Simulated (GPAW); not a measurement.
# Ni K ELNES/XANES of BaNi2P4 (I4/mmm) from DFT

What does one-electron theory with a core hole give for the Ni K edge of BaNi2P4 (I4/mmm)?

Program: GPAW 26.7.0. Level of theory: X-ray absorption from dipole matrix elements to empty bands, plane-wave PAW LDA. Results are calculated unless marked as measured.

## (1) The starting structure

It takes space group I4/mmm (No. 139, tetragonal). Conventional cell: a = 6.531 Å, b = 6.531 Å, c = 5.765 Å, α = 90.00°, β = 90.00°, γ = 90.00°. Nearest to Ba lie 16 P at 3.29 to 3.67 Å and 8 Ni at 3.57 Å. Nearest to Ni lie 4 P at 2.21 Å and 2 Ni at 2.88 Å and 4 Ba at 3.57 Å. P has 2 Ni at 2.21 Å and 4 P at 2.24 to 3.36 Å and 4 Ba at 3.29 to 3.67 Å nearest. Farther neighbours are not listed.

## (2) The field without a hole

A plain self-consistent run shows whether there is a gap and which moments survive; both decide the set-up of the core-hole run.

scf.py reads:

```python
import numpy as np
from ase import Atoms
from ase.parallel import parprint, paropen
from gpaw import GPAW, PW, FermiDirac, Mixer, MixerDif, setup_paths
from gpaw.test import gen
setup_paths.insert(0, '.')
gen('Ni', name='nch1s', xcname='LDA', corehole=(1, 0, 0), write_xml=True)
from gpaw.mpi import world
world.barrier()

atoms = Atoms('BaNi2P4',
    cell=[[-3.2656907, 3.2656907, 2.88242668],
     [3.2656907, -3.2656907, 2.88242668],
     [3.2656907, 3.2656907, -2.88242668]],
    scaled_positions=[[0, 0, 0],
     [0.75, 0.25, 0.5],
     [0.25, 0.75, 0.5],
     [0.25714661, 0.5, 0.75714661],
     [0.5, 0.25714661, 0.75714661],
     [0.5, 0.74285339, 0.24285339],
     [0.74285339, 0.5, 0.24285339]],
    magmoms=[0.0, 2.0, 2.0, 0.0, 0.0, 0.0, 0.0],
    pbc=True)
atoms.calc = calc = GPAW(legacy_gpaw=True, mode=PW(430), xc='LDA', setups={1: 'nch1s'},
    kpts={'size': (5, 5, 5), 'gamma': True}, occupations=FermiDirac(0.05),
    charge=0, mixer=MixerDif(0.05, 8, 50), maxiter=150,
    convergence={'density': 0.0001}, txt='scf.txt')
energy = atoms.get_potential_energy() + calc.get_reference_energy()
ef = calc.get_fermi_level()
out = dict(energy=energy, fermi=ef, forces=atoms.get_forces().tolist(), magmoms=atoms.get_magnetic_moments().tolist())
parprint(f'all-electron energy {energy:.4f} eV, Fermi level {ef:.4f} eV')
ev = np.array([[calc.get_eigenvalues(k, s) for k in range(len(calc.get_ibz_k_points()))] for s in range(calc.get_number_of_spins())])
out['homo'], out['lumo'], out['counts'] = ev[ev < ef].max(), ev[ev > ef].min(), sorted(set((ev < ef).sum((0, 2)).tolist()))
out['filled'] = (ev[:, 0] < ef).sum(1).tolist()
import json
with paropen('out.json', 'w') as f:
    json.dump(out, f)
```

On the command line:

```bash
> OMP_NUM_THREADS=1 mpirun -n 4 gpaw python scf.py
```

Numbers of over 12 decimals in the logs are rounded to 6 here.

What it wrote:

```text
Input parameters:
  convergence: {density: 0.0001}
  kpts: {gamma: True,
         size: (5, 5, 5)}
  maxiter: 150
  mixer: {backend: pulay,
          beta: 0.05,
          method: difference,
          nmaxold: 8,
          weight: 50}
  mode: {ecut: 430.0,
         name: pw}
  occupations: {fixmagmom: False,
                name: fermi-dirac,
                width: 0.05}
  setups: {1: nch1s}

Initialize ...

[... PAW data sets ...]

Reference energy: -340799.388522  # eV

Spin-polarized calculation.
Initial magnetic moment: 4.000000

[... convergence settings ...]
Symmetries present (total): 8
  [... symmetry matrices ...]

125 k-points: 5 x 5 x 5 Monkhorst-Pack grid
18 k-points in the irreducible part of the Brillouin zone
       k-points in crystal coordinates                weights
   0:     0.00000000    0.00000000    0.00000000          1/125
   1:     0.20000000   -0.20000000    0.00000000          4/125
   2:     0.20000000   -0.20000000    0.20000000          4/125
   3:     0.20000000    0.00000000    0.00000000          8/125
   4:     0.20000000    0.20000000   -0.20000000          2/125
   5:     0.40000000   -0.40000000    0.00000000          4/125
   6:     0.40000000   -0.40000000    0.20000000          8/125
   7:     0.40000000   -0.40000000    0.40000000          4/125
   8:     0.40000000   -0.20000000    0.00000000         16/125
   9:     0.40000000   -0.20000000    0.20000000          8/125
          ...
  17:     0.40000000    0.40000000    0.40000000          8/125

Wave functions: Plane wave expansion
  Cutoff energy: 430.000 eV
  Number of coefficients (min, max): 2462, 2505
  Pulay-stress correction: 0.000000 eV/Ang^3 (de/decut=0.000000)
  Using FFTW library
  Wavefunction extrapolation:
    Improved wavefunction reuse through dual PAW basis

Occupation numbers: Fermi-Dirac:
  width: 0.0500  # eV

Eigensolver
   Davidson(niter=2)

Densities:
  Coarse grid: 27*27*27 grid
  Fine grid: 54*54*54 grid
  Total Charge: 0.000000

Density mixing:
  Method: difference
  Backend: pulay
  Linear mixing parameter: 0.05
  old densities: 8
  Width of damping distribution: 1.1
  Damping of long wavelength oscillations: 50

[... Hamiltonian set-up ...]
Number of atoms: 7
Number of atomic orbitals: 45
Number of bands in calculation: 44
Number of valence electrons: 62
Bands to converge: occupied

... initialized

Initializing position-dependent things.

Density initialized from atomic densities
Creating initial wave functions:
  44 bands from LCAO basis set

        P
         NiP

             P Ni
                P
       Ba

Atomic positions and initial magnetic moments

Positions:
   0 Ba     0.000000    0.000000    0.000000    ( 0.0000,  0.0000,  0.0000)
   1 Ni     0.000000    3.265691    1.441213    ( 0.0000,  0.0000,  2.0000)
   2 Ni     3.265691    0.000000    1.441213    ( 0.0000,  0.0000,  2.0000)
   3 P      3.265691    1.679523   -0.000000    ( 0.0000,  0.0000,  0.0000)
   4 P      1.679523    3.265691   -0.000000    ( 0.0000,  0.0000,  0.0000)
   5 P      1.586168    0.000000    2.882427    ( 0.0000,  0.0000,  0.0000)
   6 P     -0.000000    1.586168    2.882427    ( 0.0000,  0.0000,  0.0000)

Unit cell:
           periodic     x           y           z      points  spacing
  1. axis:    yes   -3.265691    3.265691    2.882427    27     0.1601
  2. axis:    yes    3.265691   -3.265691    2.882427    27     0.1601
  3. axis:    yes    3.265691    3.265691   -2.882427    27     0.1711

  Lengths:   5.444066   5.444066   5.444066
  Angles:  106.279908 106.279908 116.061762

Effective grid spacing dv^(1/3) = 0.1842

iter:   1   -48.721294                   +4.0085
iter:   2   -49.035034   -0.43  -1.24    +1.5243
iter:   3   -48.696566   -0.88  -1.29    +0.1782
iter:   4   -48.762854   -1.64  -1.41    +0.1525
iter:   5   -48.391005   -2.00  -1.45    +0.0467
iter:   6   -48.395374   -3.15  -1.92    +0.0030
iter:   7   -48.446855   -2.53  -1.91    -0.0042
iter:   8   -48.452719   -2.70  -1.85    -0.0018
iter:   9   -48.387044   -3.05  -2.02    -0.0007
iter:  10   -48.388802   -2.97  -2.06    +0.0001
iter:  11   -48.374031c  -3.89  -2.03    -0.0000
iter:  12   -48.378790c  -4.29  -2.11    -0.0000
iter:  13   -48.381542c  -4.95  -2.09    -0.0000
iter:  14   -48.347019   -3.18  -2.07    -0.0000
iter:  15   -48.346796   -4.11  -3.03    -0.0000
iter:  16   -48.346385c  -5.05  -3.18    -0.0000
iter:  17   -48.346449c  -5.45  -3.47    -0.0000
iter:  18   -48.346431c  -6.44  -3.46    -0.0000
iter:  19   -48.346398c  -6.47  -3.68    -0.0000
iter:  20   -48.346403c  -5.81  -3.69    -0.0000
iter:  21   -48.346379c  -6.33  -3.76    -0.0000
iter:  22   -48.346376c  -7.25  -4.38c   -0.0000
iter:  23   -48.346376c  -8.43c -4.97c   +0.0000

Converged after 23 iterations.

Dipole moment: (0.000000, -0.000000, 0.000000) |e|*Ang

Total magnetic moment: (0.000000, 0.000000, 0.000000)
Local magnetic moments:
   0 Ba ( 0.000000,  0.000000, -0.000000)
   1 Ni ( 0.000000,  0.000000,  0.000000)
   2 Ni ( 0.000000,  0.000000,  0.000000)
   3 P  ( 0.000000,  0.000000,  0.000000)
   4 P  ( 0.000000,  0.000000,  0.000000)
   5 P  ( 0.000000,  0.000000,  0.000000)
   6 P  ( 0.000000,  0.000000,  0.000000)

Energy contributions relative to reference atoms: (reference = -340799.388522)

Kinetic:        +35.674596
Potential:      -26.003648
External:        +0.000000
XC:             -57.970619
Entropy (-ST):   -0.016588
Local:           -0.038410
SIC:             +0.000000
--------------------------
Free energy:    -48.354670
Extrapolated:   -48.346376

Spin contamination: 0.000000 electrons
Showing only first 2 kpts
                      Up                     Down
 Kpt  Band  Eigenvalues  Occupancy  Eigenvalues  Occupancy
  0    29      6.78596    1.00000      6.78596    1.00000
  0    30      7.40094    1.00000      7.40094    1.00000
  0    31      7.53700    1.00000      7.53700    1.00000
  0    32      9.86366    0.00000      9.86366    0.00000

  1    29      7.08477    1.00000      7.08477    1.00000
  1    30      7.51309    1.00000      7.51309    1.00000
  1    31      7.82180    0.99997      7.82180    0.99997
  1    32     10.05240    0.00000     10.05240    0.00000

Fermi level: 8.34302

No gap
No difference between direct/indirect transitions

Forces in eV/Ang:
  0 Ba   -0.00000   -0.00000    0.00000
  1 Ni    0.00000    0.00000    0.00000
  2 Ni    0.00000    0.00000   -0.00000
  3 P     0.00000   -0.30406   -0.00000
  4 P    -0.30406    0.00000    0.00000
  5 P     0.30406    0.00000    0.00000
  6 P     0.00000    0.30406   -0.00000
Scalar-relativistic atomic LDA calculation for Ni (Nickel, Z=28)
Core hole in 1s state (1s occupation: 2.0)
600 radial gridpoints.
|------------------------------------------------|
|------------------------------------------------|
[... the atom generator's iteration count ...]

Energy contributions:
-------------------------
Kinetic:    +1537.751258
XC:           -60.699976
Potential:  -2994.820198
-------------------------
Total:      -1517.768916

state      eigenvalue         ekin         rmax
-----------------------------------------------
1s^2.0 :  -301.035028   388.934024        0.035
2s^2.0 :   -35.997604    72.392377        0.205
2p^6.0 :   -31.023259    70.728959        0.165
3s^2.0 :    -4.059448    15.962886        0.640
3p^6.0 :    -2.618967    14.035345        0.646
3d^8.0 :    -0.335915     8.991402        0.627
4s^2.0 :    -0.215280     1.327822        2.220
4p^0.0 :    -0.049170     0.563687        3.144
-----------------------------------------------
(units: Bohr and Hartree)

Generating PAW setup
Kinetic energy of the core from tauc = 1391.507298
Cutoffs:
rc(s)=2.200
rc(p)=2.280
rc(d)=2.150
rc(vbar)=2.220
rc(comp)=2.180
rc(nct)=2.280

Kinetic energy of the core states: 1378.952329
Charge: 0.0
Core electrons: 12.0
Valence electrons: 16.0
Pseudo-core charge: 0.043714
Shape function alpha=2.104
Pseudo-electron charge 4.284307
state    eigenvalue         norm
--------------------------------
4s(2) :    -0.215280     1.060160
*s    :     0.784720
3p(6) :    -2.618967     0.052480
4p(0) :    -0.049170     1.003908
3d(8) :    -0.335915     0.225674
*d    :     0.664085
--------------------------------

Diagonalizing with gridspacing h=0.050

state   all-electron     PAW
-------------------------------
4s:      -0.215280    -0.215531
3p:      -2.618967    -2.619713
3d:      -0.335915    -0.336667
*f:                    0.071842
-------------------------------
all-electron energy -340847.7349 eV, Fermi level 8.3430 eV
```

Wall time 42 s (4 MPI ranks of Arm Neoverse V2, shared host); peak memory 0.3 GiB; 2.8 min of CPU time.

The mesh shows no gap, so the system is treated as a metal and the core electron is put at the Fermi level (neutral cell).

## (3) Reference energy of the supercell

The photon energy needs a difference of total energies, so the cell and mesh of the coming hole run are first run without a hole.

Changes to scf.py since step 2:

```diff
@@ -10,17 +10,31 @@
 
-atoms = Atoms('BaNi2P4',
-    cell=[[-3.2656907, 3.2656907, 2.88242668],
-     [3.2656907, -3.2656907, 2.88242668],
-     [3.2656907, 3.2656907, -2.88242668]],
+atoms = Atoms('Ba3Ni6P12',
+    cell=[[0, 6.53138141, 0],
+     [6.53138141, 0, 0],
+     [-3.2656907, -3.2656907, -8.64728004]],
     scaled_positions=[[0, 0, 0],
+     [0.66666667, 0.66666667, 0.33333333],
+     [0.33333333, 0.33333333, 0.66666667],
+     [0.41666667, 0.91666667, 0.83333333],
+     [0.08333333, 0.58333333, 0.16666667],
      [0.75, 0.25, 0.5],
+     [0.91666667, 0.41666667, 0.83333333],
+     [0.58333333, 0.08333333, 0.16666667],
      [0.25, 0.75, 0.5],
-     [0.25714661, 0.5, 0.75714661],
-     [0.5, 0.25714661, 0.75714661],
-     [0.5, 0.74285339, 0.24285339],
-     [0.74285339, 0.5, 0.24285339]],
-    magmoms=[0.0, 2.0, 2.0, 0.0, 0.0, 0.0, 0.0],
+     [0.25714661, 0.5, 0],
+     [0.92381328, 0.16666667, 0.33333333],
+     [0.59047994, 0.83333333, 0.66666667],
+     [0.5, 0.25714661, 0],
+     [0.16666667, 0.92381328, 0.33333333],
+     [0.83333333, 0.59047994, 0.66666667],
+     [0.83333333, 0.07618672, 0.66666667],
+     [0.5, 0.74285339, 0],
+     [0.16666667, 0.40952006, 0.33333333],
+     [0.07618672, 0.83333333, 0.66666667],
+     [0.74285339, 0.5, 0],
+     [0.40952006, 0.16666667, 0.33333333]],
+    magmoms=[0.0, 0.0, 0.0, 2.0, 2.0, 2.0, 2.0, 2.0, 2.0, 0.0, 0.0, 0.0, 0.0, 0.0, 0.0, 0.0, 0.0, 0.0, 0.0, 0.0, 0.0],
     pbc=True)
-atoms.calc = calc = GPAW(legacy_gpaw=True, mode=PW(430), xc='LDA', setups={1: 'nch1s'},
-    kpts={'size': (5, 5, 5), 'gamma': True}, occupations=FermiDirac(0.05),
+atoms.calc = calc = GPAW(legacy_gpaw=True, mode=PW(430), xc='LDA', setups={3: 'nch1s'},
+    kpts={'size': (3, 3, 3), 'gamma': True}, occupations=FermiDirac(0.1),
     charge=0, mixer=MixerDif(0.05, 8, 50), maxiter=150,
```

What it wrote:

```text
Input parameters:
  convergence: {density: 0.0001}
  kpts: {gamma: True,
         size: (3, 3, 3)}
  maxiter: 150
  mixer: {backend: pulay,
          beta: 0.05,
          method: difference,
          nmaxold: 8,
          weight: 50}
  mode: {ecut: 430.0,
         name: pw}
  occupations: {fixmagmom: False,
                name: fermi-dirac,
                width: 0.1}
  setups: {3: nch1s}

Initialize ...

[...]
*s    :     0.784720
3p(6) :    -2.618967     0.052480
4p(0) :    -0.049170     1.003908
3d(8) :    -0.335915     0.225674
*d    :     0.664085
--------------------------------

Diagonalizing with gridspacing h=0.050

state   all-electron     PAW
-------------------------------
4s:      -0.215280    -0.215531
3p:      -2.618967    -2.619713
3d:      -0.335915    -0.336667
*f:                    0.071842
-------------------------------
all-electron energy -1022543.0206 eV, Fermi level 8.3227 eV
[key lines of the parts left out:]
Converged after 17 iterations.
Dipole moment: (-0.000000, 0.000000, 0.000000) |e|*Ang
Free energy:   -145.025397
Fermi level: 8.32267
```

Wall time 3.7 min (4 MPI ranks); peak memory 0.65 GiB.

Reference energy: -1022543.021 eV with the cores included.

[end of part 1 of 3]

[Banner, clock and machine lines of the logs are left out without a mark of their own.]

[Logs are printed without paths, hosts, clocks, repeated set-up lines and the standing remarks that a program may print on its own settings, such as how far it seeks lower states.]

[Hosts, paths, dates, database ids (printed as entryN), source tags and the programs' standing remarks are cut or masked in the printed files.]

[Lists of maxima count a maximum above −3 eV only where it reaches 4 % of the highest in the window and stands out from its surroundings by 2 % of it (1.5 % where it reaches 55 %); shoulders and weaker maxima are passed over, and of the rest the first, up to two pre-edge ones and the few strongest are named.]
